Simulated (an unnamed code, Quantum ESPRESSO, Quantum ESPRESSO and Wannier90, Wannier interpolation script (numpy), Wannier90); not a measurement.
## 2H NiTe2 monolayer: intrinsic spin Hall effect

Aim: the intrinsic spin Hall conductivity of 2H NiTe2 monolayer and its change with filling.

Calculated with Quantum ESPRESSO and Wannier90; PBE, plane waves, spinors with spin–orbit coupling; Wannier interpolation.

Report form: the programs' logs are mostly left out.

## Step 1: Starting point

The cell holds 3 atoms: 1 Ni and 2 Te. Its edges and angles: a = 3.338 Å, b = 3.338 Å, c = 16.390 Å, α = 90.0°, β = 90.0°, γ = 120.0°. own sheet built from covalent radii, 13 A of vacuum; start for a relaxation. Vacuum lies along c.

 

## Step 2: Coarse relaxation

The built sheet is only a guess, so atoms and in-plane cell are relaxed first, cheaply: no spin–orbit coupling and a coarse mesh. The height of the cell is held.

Contents of input.yaml:

```yaml
crystal:
  lattice:
    - [3.33788, 0.0, 0.0]
    - [-1.66894, 2.890689, 0.0]
    - [0.0, 0.0, 16.39]
  atoms:
    - { symbol: Ni, position: [0.0, 0.0, 0.5] }
    - { symbol: Te, position: [0.33333333, 0.66666667, 0.6035198] }
    - { symbol: Te, position: [0.33333333, 0.66666667, 0.3964802] }
kpoints:
  mp_grid: { grid: [6, 6, 1] }
scf:
  occupations: { method: fermi_dirac, width: 0.05 }
  max_iter: 100
  lower_state_search: "off"
hamiltonian:
  xc: pbe
  pseudopotentials: { kind: paw, paw: { folder: soft_1 } }
relax:
  adjacent_minimum: "off"
  f_tol: 0.05
  max_steps: 40
  cell: { fix: [c, alpha, beta] }
```

Run with:

```
dft run input.yaml --threads 4 --pin off --max-ram 10240MiB --backend cpu --events-out ev --progress --plain --runs-dir out
```

The job ended after 8.4 s (4 threads of Intel Xeon Platinum 8375C at 2.90GHz (Ice Lake), shared host; peak memory 0.53 GiB).

Relaxation path:

```tsv
step	energy less that of the first step (eV)	largest force component (eV/Å)	pressure (GPa)	volume (Å³)
1	0.0000	0.4514	2.65	158.14
2	-0.1584	0.5429	-0.29	173.91
3	-0.3409	0.4225	-0.59	190.46
4	-0.2999	0.5484	0.31	202.07
5	-0.3593	0.0150	-0.15	193.31
6	-0.3602	0.0004	-0.01	191.88
7*	-0.3718	0.0038	0.11	191.88
8	-0.3725	0.0019	0.02	193.28
9*	-0.3727	0.0018	0.02	193.28
```

Relaxation steps marked * repeat the geometry before them on a plane-wave basis chosen anew for their cell, so energy and pressure can jump there. Relaxation step 4 was tried and not accepted.

Forces are held to the 12 operations that the run works with; a distortion that breaks them can't arise in this run.

```tsv
cell as run	before	after	change
a (Å)	3.338	3.690	+10.6 %
b (Å)	3.338	3.690	+10.6 %
```

The atoms that moved most (Å, along periodic axes as changes of fractional coordinates times the final cell, across vacuum about the mean position):

```tsv
atom	dx	dy	dz	length
Te3	0.000	0.000	0.209	0.209
Te2	0.000	0.000	-0.209	0.209
```

Final coordinates:

```cif
data_structure
_symmetry_space_group_name_H-M 'P 1'
_symmetry_Int_Tables_number 1
_cell_length_a 3.6901
_cell_length_b 3.6901
_cell_length_c 16.3900
_cell_angle_alpha 90.000
_cell_angle_beta 90.000
_cell_angle_gamma 120.000
_cell_volume 193.28
loop_
_atom_site_label
_atom_site_type_symbol
_atom_site_fract_x
_atom_site_fract_y
_atom_site_fract_z
_atom_site_occupancy
Ni1 Ni 0.00000 0.00000 0.50000 1
Te2 Te 0.33333 0.66667 0.59075 1
Te3 Te 0.33333 0.66667 0.40925 1
```

## Step 3: Relaxation

A finer mesh and a tighter force limit finish the relaxation; a new start also renews the basis for the changed cell.

input.yaml, the sections that differ from step 2:

```yaml
crystal:
  lattice:
    - [3.6901023041, 0.0, 0.0]
    - [-1.8450511521, 3.1957223379, 0.0]
    - [0.0, 0.0, 16.39]
  atoms:
    - { symbol: Ni, position: [0.0, 0.0, 0.5] }
    - { symbol: Te, position: [0.3333333333, 0.6666666667, 0.5907496882] }
    - { symbol: Te, position: [0.3333333333, 0.6666666667, 0.4092503118] }
kpoints:
  mp_grid: { grid: [8, 8, 1] }
relax:
  adjacent_minimum: "off"
  f_tol: 0.01
  max_steps: 60
  cell: { fix: [c, alpha, beta] }
# scf, hamiltonian: as in step 2
```

Elapsed: 5.7 s, on 4 threads; peak memory 0.54 GiB.

Step by step:

```tsv
step	energy less that of the first step (eV)	largest force component (eV/Å)	pressure (GPa)	volume (Å³)
1	0.0000	0.1443	-0.04	193.28
2	-0.0038	0.1563	0.32	196.42
3	-0.0059	0.0146	0.08	196.42
4	-0.0061	0.0003	0.02	197.21
5*	-0.0065	0.0005	0.02	197.21
```

Relaxation steps marked * repeat the geometry before them on a plane-wave basis chosen anew for their cell, so energy and pressure can jump there.

Forces are held to the 12 operations that the run works with; a distortion that breaks them can't arise in this run.

```tsv
cell as run	before	after	change
a (Å)	3.690	3.727	+1.0 %
b (Å)	3.690	3.727	+1.0 %
```

The atoms that moved most (Å, along periodic axes as changes of fractional coordinates times the final cell, across vacuum about the mean position):

```tsv
atom	dx	dy	dz	length
Te2	0.000	0.000	-0.032	0.032
Te3	0.000	0.000	0.032	0.032
```

Final coordinates:

```
Ni Te
1.0
     3.72739    0.00000    0.00000
    -1.86370    3.22801    0.00000
     0.00000    0.00000   16.39000
Ni Te
1 2
Cartesian
  0.0000 0.0000 8.1950
  0.0000 2.1520 9.6508
  0.0000 2.1520 6.7392
```

The relaxations use PAW potentials, the runs below norm-conserving ones.

## Step 4: The state with spin–orbit coupling

Without spin–orbit coupling the spin Hall conductivity of a non-magnetic crystal vanishes, so the run uses two-component states. It also sets the energy scale for the windows of the Wannier step.

Contents of scf.in:

```
&control
  calculation = 'scf', prefix = 'w', outdir = './tmp', pseudo_dir = './pseudo'
/
&system
  ibrav = 0, nat = 3, ntyp = 2
  ecutwfc = 83
  occupations = 'smearing', smearing = 'gauss', degauss = 0.009996
  nbnd = 59
  noncolin = .true., lspinorb = .true.
/
&electrons
  conv_thr = 1e-09, mixing_beta = 0.4, mixing_mode = 'local-TF', electron_maxstep = 100
/
CELL_PARAMETERS angstrom
 3.72739054 0.00000000 0.00000000
 -1.86369527 3.22801490 -0.00000000
 0.00000000 0.00000000 16.39000000
ATOMIC_SPECIES
 Ni 1.0 Ni.upf
 Te 1.0 Te.upf
ATOMIC_POSITIONS crystal
 Ni 0.00000000 -0.00000000 0.50000000
 Te 0.33333333 0.66666667 0.58882367
 Te 0.33333333 0.66666667 0.41117633
K_POINTS automatic
 7 7 1 0 0 0
```

Run with:

```
OMP_NUM_THREADS=1 mpirun -n 4 pw.x -nk 4 -in scf.in > scf.out
```

This step gave:

| Quantity | Value |
| --- | --- |
| Fermi energy | 1.908 eV |

The run, held to time reversal, converged; its Fermi energy lies at 1.91 eV on this program's zero.

## Step 5: States along a path

A path that lies mostly off the mesh serves as the test of the interpolation.

Contents of bands.in:

```
&control
  calculation = 'bands', prefix = 'w', outdir = './tmp', pseudo_dir = './pseudo', verbosity = 'low'
/
&system
  ibrav = 0, nat = 3, ntyp = 2
  ecutwfc = 83
  occupations = 'smearing', smearing = 'gauss', degauss = 0.009996
  nbnd = 59
  noncolin = .true., lspinorb = .true.
/
&electrons
  conv_thr = 1e-09, mixing_beta = 0.4, mixing_mode = 'local-TF', electron_maxstep = 100, diago_full_acc = .true.
/
CELL_PARAMETERS angstrom
 3.72739054 0.00000000 0.00000000
 -1.86369527 3.22801490 -0.00000000
 0.00000000 0.00000000 16.39000000
ATOMIC_SPECIES
 Ni 1.0 Ni.upf
 Te 1.0 Te.upf
ATOMIC_POSITIONS crystal
 Ni 0.00000000 -0.00000000 0.50000000
 Te 0.33333333 0.66666667 0.58882367
 Te 0.33333333 0.66666667 0.41117633
K_POINTS crystal_b
4
 0.00000000 0.00000000 0.00000000 10
 0.50000000 -0.00000000 0.00000000 10
 0.33333333 0.33333333 0.00000000 10
 0.00000000 0.00000000 0.00000000 10
```

Run with:

```
OMP_NUM_THREADS=1 mpirun -n 4 pw.x -nk 4 -in bands.in > bands.out
```

## Step 6: Non-self-consistent run

This interface needs every point of a uniform mesh, without symmetry, and many empty states for the outer window.

Contents of nscf.in:

```
&control
  calculation = 'nscf', prefix = 'w', outdir = './tmp', pseudo_dir = './pseudo', verbosity = 'low'
/
&system
  ibrav = 0, nat = 3, ntyp = 2
  ecutwfc = 83
  occupations = 'smearing', smearing = 'gauss', degauss = 0.009996
  nbnd = 122
  noncolin = .true., lspinorb = .true.
  nosym = .true., noinv = .true.
/
&electrons
  conv_thr = 1e-09, mixing_beta = 0.4, mixing_mode = 'local-TF', electron_maxstep = 100, diago_full_acc = .true.
/
CELL_PARAMETERS angstrom
 3.72739054 0.00000000 0.00000000
 -1.86369527 3.22801490 -0.00000000
 0.00000000 0.00000000 16.39000000
ATOMIC_SPECIES
 Ni 1.0 Ni.upf
 Te 1.0 Te.upf
ATOMIC_POSITIONS crystal
 Ni 0.00000000 -0.00000000 0.50000000
 Te 0.33333333 0.66666667 0.58882367
 Te 0.33333333 0.66666667 0.41117633
K_POINTS crystal
16
 0.0000000000 0.0000000000 0.0000000000 0.06250000
 0.0000000000 0.2500000000 0.0000000000 0.06250000
 0.0000000000 0.5000000000 0.0000000000 0.06250000
 ... (the rest of the uniform mesh)
```

Run with:

```
OMP_NUM_THREADS=1 mpirun -n 4 pw.x -nk 4 -in nscf.in > nscf.out
```

## Step 7: Overlaps, projections and spin matrices

Overlaps between neighbouring points give spreads and the position operator; the spin matrices serve the spin current.

Contents of pw2wan.in:

```
&inputpp
  outdir = './tmp', prefix = 'w', seedname = 'w'
  write_mmn = .true., write_amn = .true., write_spn = .true., spn_formatted = .true.
/
```

Run with:

```
OMP_NUM_THREADS=1 mpirun -n 4 pw2wannier90.x -in pw2wan.in > pw2wannier90.out
```

## Step 8: Wannier90

Wannier90 first disentangles the subspace, then fixes the gauge.

Contents of w.win:

```
num_wann = 28
num_bands = 94
exclude_bands = 1-28
dis_win_max = 18.99
dis_froz_max = 4.37
dis_num_iter = 200
dis_conv_tol = 1e-7
dis_mix_ratio = 0.8
num_iter = 200
conv_tol = 1e-6
conv_window = 4
num_print_cycles = 50
guiding_centres = true
spinors = true
spn_formatted = true
write_u_matrices = true
begin projections
f=0.000000,-0.000000,0.500000:s;d
f=0.333333,0.666667,0.588824:s;p
f=0.333333,0.666667,0.411176:s;p
end projections
begin unit_cell_cart
ang
 3.72739054 0.00000000 0.00000000
 -1.86369527 3.22801490 -0.00000000
 0.00000000 0.00000000 16.39000000
end unit_cell_cart
begin atoms_frac
Ni 0.00000000 -0.00000000 0.50000000
Te 0.33333333 0.66666667 0.58882367
Te 0.33333333 0.66666667 0.41117633
end atoms_frac
mp_grid = 4 4 1
begin kpoints
 0.0000000000 0.0000000000 0.0000000000
 0.0000000000 0.2500000000 0.0000000000
 0.0000000000 0.5000000000 0.0000000000
 ... (the rest of the uniform mesh)
end kpoints
```

Run with:

```
OMP_NUM_THREADS=1 mpirun -n 4 wannier90.x w > wannier90.out
```

This step gave:

```yaml
gauge_invariant_spread: 31.40 Å²
diagonal_spread: 0.01105 Å²
off_diagonal_spread: 6.327 Å²
total_spread: 37.74 Å²
```

## Step 9: Check of the interpolation

Before any sum the model is held against the path.

Contents of w.win:

```
(the same file with)
geninterp = true
```

Run with:

```
OMP_NUM_THREADS=1 postw90.x w > geninterp.out
```

Wannier model against the run's bands. Electronic bands along the path, in eV, zero at the Fermi level; # counts the bands kept:

```tsv
point	#15	#16	#17	#18	#19	#20	#21	#22
Γ	0.66	0.66	1.04	1.04	1.06	1.06	1.79	1.79
halfway	-0.99	-0.99	-0.39	-0.39	0.21	0.21	1.20	1.20
M	-1.62	-1.62	-1.30	-1.30	1.02	1.02	1.29	1.29
halfway	-1.84	-1.76	-1.20	-1.07	0.08	0.15	1.35	1.38
K	-1.98	-1.84	-1.14	-0.98	-0.62	-0.54	1.44	1.48
halfway	-1.16	-1.12	-0.83	-0.78	0.16	0.28	0.87	0.92
Γ	0.66	0.66	1.04	1.04	1.06	1.06	1.79	1.79
```

The same for DFT:

```tsv
point	#15	#16	#17	#18	#19	#20	#21	#22
Γ	0.66	0.66	1.04	1.04	1.06	1.06	1.79	1.79
M	-1.62	-1.62	-1.30	-1.30	1.02	1.02	1.29	1.29
K	-1.98	-1.85	-1.14	-0.98	-0.52	-0.42	1.50	1.53
Γ	0.66	0.66	1.04	1.04	1.06	1.06	1.79	1.79
```

This step gave:

| Quantity | Value |
| --- | --- |
| miss along the path near the Fermi energy, r.m.s. | 0.0325 eV |
| miss along the path near the Fermi energy, largest | 0.1402 eV |

## Step 10: Berry-phase sums

The spin Berry curvature peaks sharply where spin–orbit coupling splits states near the Fermi energy, so the sum is repeated on finer meshes, and a temperature smooths the occupation step.

A script takes Wannier90's subspace and gauge as they are, with no iterations of its own, and reads the exact spin matrices. Pairs of states closer than 0.02 eV are damped in the spin and orbital sums (the key broadening serves the optics alone). Meshes are rounded to multiples of the Wannier mesh, and the results are averaged over the point group, which imposes its zeros and equalities. The cell holds 16.4 Å along the normal, vacuum included. Logs give S/cm of that cell; tables and results give the sheet's conductance, and components with a current or field along the normal have no meaning.

Contents of berry.in:

```
seed = w
model = wannier90
reduce_mesh = true
fermi_energy = 1.90764
temperature = 300
threads = 4
electrons = 22
meshes = 52 52 1  108 108 1  164 164 1
outer_window = -12.08 18.99
frozen_window = -12.08 4.37
broadening = 0.2
plane = -0.5 -0.5 -0.0  1 0 0  0 1 0
plane_points = 61
node_window = 0.2
node_mesh = 14
```

Run with:

```
python berry.py berry.in
```

Run time: 5.2 s. Hardware: 4 threads; peak memory 0.14 GiB.

Counting electrons on the dense mesh moves the Fermi energy by +20 meV from the typed one; the mesh and smearing of the self-consistent run and the miss of the model all enter. All sums of the script use the moved value.

The model follows the run's bands within 1.5 eV of the Fermi energy to 32 meV r.m.s. and 140 meV at worst, inside the 50 and 400 meV that were set as limits.

On the meshes from coarse to fine the spin Hall component z:xy at 300 K reads 0.775, 0.767 and 0.769 (hbar/e) e²/h. The last step changes it by under 1 %, so at the Fermi energy the sum has settled for this model.

T = 300 K, mesh [164, 164, 1]. Spin Hall conductivity, z:xy against shift of the Fermi energy, zero at the neutral filling:

```tsv
shift of the Fermi energy (eV)	spin Hall conductivity, z:xy ((hbar/e) e²/h)
-1.50	0.289
-1.40	0.228
-1.35	0.162
-1.25	-0.038
-1.20	-0.089
-1.10	-0.063
-1.00	0.033
-0.95	0.088
-0.85	0.178
-0.75	0.251
-0.70	0.271
-0.60	0.284
-0.55	0.283
-0.45	0.287
-0.35	0.305
-0.30	0.324
-0.20	0.394
-0.10	0.535
-0.05	0.641
0.00	0.769
0.05	0.898
0.10	0.987
0.20	1.01
0.30	1.07
0.35	1.11
0.45	1.12
0.55	1.02
0.60	0.977
0.70	0.898
0.75	0.859
0.85	0.782
0.95	0.531
1.00	0.248
1.10	0.51
1.20	0.616
1.25	0.572
1.35	0.429
1.40	0.344
1.50	0.181
```

Sign(Ω) log10(1 + |Ω|/Å²), Ω along z of the filled states over k along [1.0, 0.0, 0.0] and k along [0.0, 1.0, 0.0].

Values, 12 rows by 16 columns, each cell a mean:
```
-0.04  0.18  0.37  0.36  0.25  0.49  0.30  0.11 -0.12 -0.32 -0.47 -0.06 -0.08 -0.31 -0.40 -0.21
-0.31 -0.09  0.08  0.21  0.29  0.26  0.17  0.06 -0.10 -0.31 -0.47 -0.11 -0.12 -0.12 -0.22 -0.42
-0.35 -0.34 -0.05 -0.01 -0.42 -0.84 -0.64 -0.17  0.00 -0.22 -0.48 -0.10 -0.10 -0.12 -0.11 -0.10
-0.25 -0.51  0.05  0.55  0.15 -0.61 -0.55 -0.34  0.36  0.49 -0.13 -0.39 -0.19 -0.18 -0.19 -0.16
-0.42 -0.37  0.08  0.92  0.96 -0.26  0.29  0.12 -0.12  0.71  0.93  0.05 -0.36 -0.41 -0.43 -0.43
-0.15 -0.12 -0.03  0.32  0.52 -0.35  0.07 -0.01  0.05 -0.28  0.47  0.39  0.01 -0.10 -0.14 -0.16
 0.16  0.14  0.10 -0.01 -0.39 -0.47  0.28 -0.05  0.01 -0.07  0.35 -0.52 -0.32  0.03  0.12  0.15
 0.43  0.43  0.41  0.36 -0.05 -0.93 -0.71  0.12 -0.12 -0.29  0.26 -0.96 -0.92 -0.08  0.37  0.42
 0.16  0.19  0.18  0.19  0.39  0.13 -0.49 -0.36  0.34  0.55  0.61 -0.15 -0.55 -0.05  0.51  0.25
 0.10  0.11  0.12  0.10  0.10  0.48  0.22  0.00  0.17  0.64  0.84  0.42  0.01  0.05  0.34  0.35
 0.42  0.22  0.12  0.12  0.11  0.47  0.31  0.10 -0.06 -0.17 -0.26 -0.29 -0.21 -0.08  0.09  0.31
 0.21  0.40  0.31  0.08  0.06  0.47  0.32  0.12 -0.11 -0.30 -0.49 -0.25 -0.36 -0.37 -0.18  0.04
```
Columns: k along [1.0, 0.0, 0.0] from -0.5 to 0.5; rows upwards: k along [0.0, 1.0, 0.0] from -0.5 to 0.5.

## Step 11: By hand

The log gives 181.7 (ħ/e) × S/cm for a cell 16.39 Å high. A sheet's conductance is that value times the height: 181.7 S/cm × 16.39×10⁻⁸ cm = 2.978×10⁻⁵ S. One quantum is e²/h = 3.874×10⁻⁵ S, so the sheet carries 0.769 (ħ/e) × e²/h, whatever the vacuum.

## Step 12: Summary of results

```
spin Hall conductivity z:xy (spin:current,field) at 300 K : 0.769 (hbar/e) e²/h
Wannier functions                                         : 28, miss along the path 32 meV r.m.s. near the Fermi energy
```

What this shows: The spin Hall conductivity z:xy is 0.769 (hbar/e) e²/h. Within ±1.0 eV this spin Hall component is largest in size, about 1.1, with the Fermi energy shifted by 0.40 eV; away from zero shift the mesh wasn't checked. The curvature on the map reaches about 31 Å². Only the intrinsic part is computed; wherever there are carriers, scattering adds side-jump and skew parts of either sign.

[Logs and program files are shortened in this print: banners, set-up blocks, solver, clock and traceback lines can be left out without a mark of their own.]

[Logs are printed without paths, hosts, clocks, repeated set-up lines and the standing remarks that a program may print on its own settings, such as how far it seeks lower states.]

[Hosts, paths, dates, database ids (printed as entryN), source tags and the programs' standing remarks are cut or masked in the printed files.]

[Where a cell is said to come from a database of computed structures, the database is the Materials Project.]

[Lattice constants of own cells that a recipe calls measured were typed without a cited source.]

[This study's Quantum ESPRESSO runs used version 7.5.]
